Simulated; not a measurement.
# Lattice dynamics of CdCl2 (model cell, started as fluorite), part 2 of 3

Task: relax CdCl2 (model cell, started as fluorite), then find its harmonic phonons.

DFT LDA, scalar-relativistic, plane waves, PAW.

So far. Step 4 (Tight relaxation): The forces vanish by symmetry and the pressure is 0.010 GPa, within the tolerances set. The cell now holds 21.53 Å³/atom. The relaxed cell has a = 6.369 Å (conventional setting).

The structure was built from a prototype and need not be the compound's stable phase.

### 5. Linear response at the zone centre

The zone centre comes first: it holds the modes that light can see, as far as symmetry allows. The response to a homogeneous field gives the Born charges and the dielectric tensor, and its change with displacement the Raman tensors.

File input.yaml:

```yaml
crystal:
  lattice:
    - [0.0, 3.184284309, 3.184284309]
    - [3.184284309, 0.0, 3.184284309]
    - [3.184284309, 3.184284309, 0.0]
  atoms:
    - { symbol: Cd, position: [0.0, 0.0, 0.0] }
    - { symbol: Cl, position: [0.25, 0.25, 0.25] }
    - { symbol: Cl, position: [0.75, 0.75, 0.75] }
kpoints:
  mp_grid: { grid: [8, 8, 8] }
hamiltonian:
  xc: lda
scf:
  occupations: { method: fixed }
output:
  eigenvalues: true
phonons:
  method: dfpt
  dielectric: true
  rigid_motions: translations
  raman: true
```

Launch:

```bash
$ dft run input.yaml --threads 4 --pin off --max-ram 7168MiB --backend cpu --events-out ev --progress --plain --runs-dir out
```

Numbers of over 12 decimals in the logs are rounded to 6 here.

What it wrote:

```text
[...]
Crystal: 3 atoms, lattice volume = 64.575 Å³
Basis set: ecut = 420 eV, 1243 PW (Γ), exchange–correlation on 64×64×64 points (8 copies of the dense FFT grid, shifted against one another)
Bands: 21, of which v1, the nominal top of the filled ones, is band 17 counted from 1 (16 counted from 0)
Symmetry: 48 space group operations
k-points: 95 of 512 (irreducible under 4 space group operations, time reversal used)
[...]
SCF iter   1: F=—  HF=-10208.612549 eV  |F-HF|=—  |Δ(HF+E_count)|=         —  Δρ=8.80e-3  dr2=3.99e-2  ethr=1.77e-3  ⟨swp⟩=4.9  Hψ=7438  notcnv=0  defer=152
[...]
SCF iter   8: F=-10208.598939 eV  HF=-10208.598939 eV  |F-HF|=0.00e0  |Δ(HF+E_count)|=  3.27e-11  Δρ=5.75e-8  dr2=2.22e-12  ethr=1.00e-12  ⟨swp⟩=7.2  Hψ=10334  notcnv=0
SCF 1 converged in 8 iterations: F = -10208.598939 eV  dr2 = 2.22e-12
[...]
DFPT response loops at Γ: preconditioner auto → none (the input reference at scf.mixing.eps_inf says where Resta's filter doesn't serve); β = 0.50; Broyden in place of MSR1
── the response to a field inside a basis, on 8×8×8 k-points: an SCF that follows is theirs, and a resumed run solves both again ──
Bands: 18, of which v1, the nominal top of the filled ones, is band 17 counted from 1 (16 counted from 0)
k-points: 60
[...]
Eigensolver: Dense (60 Hₖ)
SCF iter   1: F=—  HF=-10208.592423 eV  |F-HF|=—  |Δ(HF+E_count)|=         —  Δρ=1.97e-4  dr2=3.74e-6  ethr=1.00e-1
[...]
SCF iter   6: F=-10208.592424 eV  HF=-10208.592424 eV  |F-HF|=1.82e-12  |Δ(HF+E_count)|=  9.09e-12  Δρ=1.06e-7  dr2=3.20e-12  ethr=1.00e-12
SCF 1 converged in 6 iterations: F = -10208.592424 eV  dr2 = 3.20e-12
[...]
SCF converged after 8 iterations
Free energy (F): -10208.598939 eV
[...]
Internal energy: -10208.598939 eV  (E = F + TS)
E sigma→0 (E₀):  -10208.598939 eV
Fermi energy:    6.325396 eV
[...]
--- Band table (eV; the first three rows and the last of 95) ---
  k-point 0: bands = [... 13 lower, 4.2877, 5.2593, 5.2593, 5.2593, 7.7688, 11.7337, 11.7337, 11.7337]
  k-point 1: bands = [... 13 lower, 4.2244, 4.8976, 5.1859, 5.1859, 8.4195, 11.8277, 12.0001, 12.0001]
  k-point 2: bands = [... 13 lower, 4.0697, 4.3654, 5.0205, 5.0205, 9.4408, 12.3665, 12.7325, 12.7325]
  k-point 94: bands = [... 13 lower, 4.0916, 4.0916, 6.0288, 6.3254, 9.8762, 13.3646, 14.4330, 14.4330]
--- Phonons (Γ-DFPT): 2 representative perturbations + reference, on 95 of 512 k-points (Σ response iterations 6) ---
  k mesh reduced under 4 symmetry operations, with k and −k counted as one. Each operation leaves every solved perturbation unchanged. A smaller set is not considered because the run solves the response to a homogeneous field
  ASR residual: 9.779e-5 → 0.000e0 eV/Å²; symmetrization residual: 1.043e-5 eV/Å²
  ASR residual per site (eV/Å²): 9.78e-5 1.91e-5 1.91e-5
  Γ frequencies (cm⁻¹): 0.00 0.00 0.00 105.06 105.06 105.06 207.20 207.20 207.20
  ε∞ (high-frequency dielectric tensor):
        4.591034    -0.000000     0.000000
       -0.000000     4.591034    -0.000000
        0.000000    -0.000000     4.591034
  ε⁰ (static dielectric tensor: ions relaxed, cell fixed):
       17.046362    -0.000000     0.000000
       -0.000000    17.046362     0.000000
        0.000000     0.000000    17.046362
  ε⁰ − ε∞ (ionic part):
       12.455328    -0.000000     0.000000
       -0.000000    12.455328     0.000000
        0.000000     0.000000    12.455328
  softest optical mode at Γ: 105.06 cm⁻¹; the repairs (sum rule, projections) moved no ω² at Γ by more than (0.98 cm⁻¹)²
  Born effective charges Z* (e; rows j = field, columns β = displacement):
    site 0:
         2.80073    0.00000    0.00000
        -0.00000    2.80073   -0.00000
        -0.00000    0.00000    2.80073
    site 1:
        -1.40036   -0.00000   -0.00000
         0.00000   -1.40036   -0.00000
         0.00000   -0.00000   -1.40036
    site 2:
        -1.40036    0.00000   -0.00000
         0.00000   -1.40036    0.00000
        -0.00000    0.00000   -1.40036
  Z* charge neutrality: 1.378e-3 e pre-enforcement
  solved inside a basis spanned on kpoints, on 8×8×8 k-points transformed towards the longest dipole: ε∞ is read to err by 1.2e-2, Z* by 2.1e-2 e (field_mesh: kpoints solves on kpoints); Z* is corrected for what the basis lacks
  Raman tensors (in the event stream and the table raman_tensors.tsv): an entry may err by 1.6e-3 Å², one of the second-order susceptibility by 1.4e-19 pm/V (basis, points and sum rule); their sum over the sites missed zero by 8.882e-16 Å² ahead of its enforcement
  optical modes at Γ without the LO–TO term, one row a degenerate level:
      ω (cm⁻¹)  modes    IR ((D/Å)²/amu)  static Raman (Å⁴/amu)  depolarisation
        105.06      3            12.4869                 0.0000               —
        207.20      3             0.0000                74.7864           0.750
  optical modes at Γ + LO–TO along q̂ = [1.0000, 0.0000, 0.0000]:
      ω (cm⁻¹)  modes    IR ((D/Å)²/amu)  static Raman (Å⁴/amu)  depolarisation
        105.06      2             8.3246                 0.0000               —
        202.44      1             4.1623                 0.0000               —
        207.20      3             0.0000                74.7864           0.750
  optical modes at Γ + LO–TO along q̂ = [0.0000, 1.0000, 0.0000]:
      ω (cm⁻¹)  modes    IR ((D/Å)²/amu)  static Raman (Å⁴/amu)  depolarisation
        105.06      2             8.3246                 0.0000               —
        202.44      1             4.1623                 0.0000               —
        207.20      3             0.0000                74.7864           0.750
  optical modes at Γ + LO–TO along q̂ = [0.0000, 0.0000, 1.0000]:
      ω (cm⁻¹)  modes    IR ((D/Å)²/amu)  static Raman (Å⁴/amu)  depolarisation
        105.06      2             8.3246                 0.0000               —
        202.44      1             4.1623                 0.0000               —
        207.20      3             0.0000                74.7864           0.750
```

The job ended after 73 s (4 threads of Intel Xeon Platinum 8488C (Sapphire Rapids), shared host; peak memory 1.1 GiB).

Reading the cycles: dr2 is the Hartree energy of the density residual (eV), the measure of convergence; HF is the Harris–Foulkes estimate of the energy, which meets the free energy F at convergence.

This step gave:

| Quantity | Value |
| --- | --- |
| sum-rule residual before enforcement | 9.78e-5 eV/Å² |
| miss of the charge sum rule | 0.001378 e |
| estimated error of the dielectric tensor | 0.01178 |
| estimated error of the Born charges | 0.02107 e |
| point group | m-3m |
| highest optical mode at the zone centre (no LO-TO term) | 207.2 cm⁻¹ |
| lowest optical zone-centre mode | 105.1 cm⁻¹ |
| mean high-frequency dielectric constant | 4.591 |
| largest Born charge (third of the trace) | 2.801 e |
| mean static dielectric constant | 17.05 |
| top of the zone-centre spectrum with the field | 207.2 cm⁻¹ |

Without the LO-TO term. Patterns of degenerate modes are one choice out of their space. The modes at Γ (shares of kinetic energy by element, %):

```csv
mode,frequency (cm⁻¹),symmetry,Cd %,Cl %
1,0.0,acoustic,61,39
2,0.0,acoustic,61,39
3,0.0,acoustic,61,39
4,105.1,T1u,39,61
5,105.1,T1u,39,61
6,105.1,T1u,39,61
7,207.2,T2g,0,100
8,207.2,T2g,0,100
9,207.2,T2g,0,100
```

Displacements in mode 6 (105.1 cm⁻¹), the largest set to 1:
```
Cd1  0.00  0.00  0.63
Cl2  0.00  0.00 -1.00
Cl3  0.00  0.00 -1.00
```

Displacements in mode 8 (207.2 cm⁻¹), the largest set to 1:
```
Cd1  0.00  0.00  0.00
Cl2  1.00 -0.23  0.05
Cl3 -1.00  0.23 -0.05
```

Optical modes at the zone centre, without and with the macroscopic field of the longitudinal modes; each column is sorted by frequency, so a row need not hold one and the same mode. Modes with and without the field, by row:

```csv
rank among optical modes,no field (cm⁻¹),"q along (1, 0, 0) (cm⁻¹)"
1,105.1,105.1
2,105.1,105.1
3,105.1,202.4
4,207.2,207.2
5,207.2,207.2
6,207.2,207.2
```

Born charge (rows field, columns displacement) (e), principal values of the symmetric part by kind of site:

```csv
atom,atoms with these values,low,middle,high,mean
Cd1,1,2.80,2.80,2.80,2.80
Cl2,2,-1.40,-1.40,-1.40,-1.40
```

In full for Cl2:

```
-1.40  0.00  0.00
 0.00 -1.40  0.00
 0.00  0.00 -1.40
```

High-frequency dielectric tensor:

```
4.59 0.00 0.00
0.00 4.59 0.00
0.00 0.00 4.59
```

Static dielectric tensor (ions relaxed, fixed cell):

```
17.05  0.00  0.00
 0.00 17.05  0.00
 0.00  0.00 17.05
```

Transverse modes. Infrared lines, with heights relative to the strongest:

```csv
position (cm⁻¹),label,relative intensity
105,T1u,100
207,T2g,0.0
```

Activity x (w_L - w)^4 (n + 1)/w, 532 nm, 300 K; modes without the macroscopic field alone. Lines of the Raman spectrum (strongest = 100):

| position (cm⁻¹) | label | relative intensity |
| --- | --- | --- |
| 105 | T1u | 0.0 |
| 207 | T2g | 100 |

Before it was imposed, the acoustic sum rule was missed by 9.8e-5 eV/Å² and the charge sum rule by 0.0014 e. Small misses are needed for a sound result but don't prove that mesh and cutoff are converged. The lowest optical mode is real, 105 cm⁻¹.

(Part 2 of 3 ends here.)

[Logs are printed without paths, hosts, clocks, repeated set-up lines and the standing remarks that a program may print on its own settings, such as how far it seeks lower states.]

[Hosts, paths, dates, database ids (printed as entryN), source tags and the programs' standing remarks are cut or masked in the printed files.]
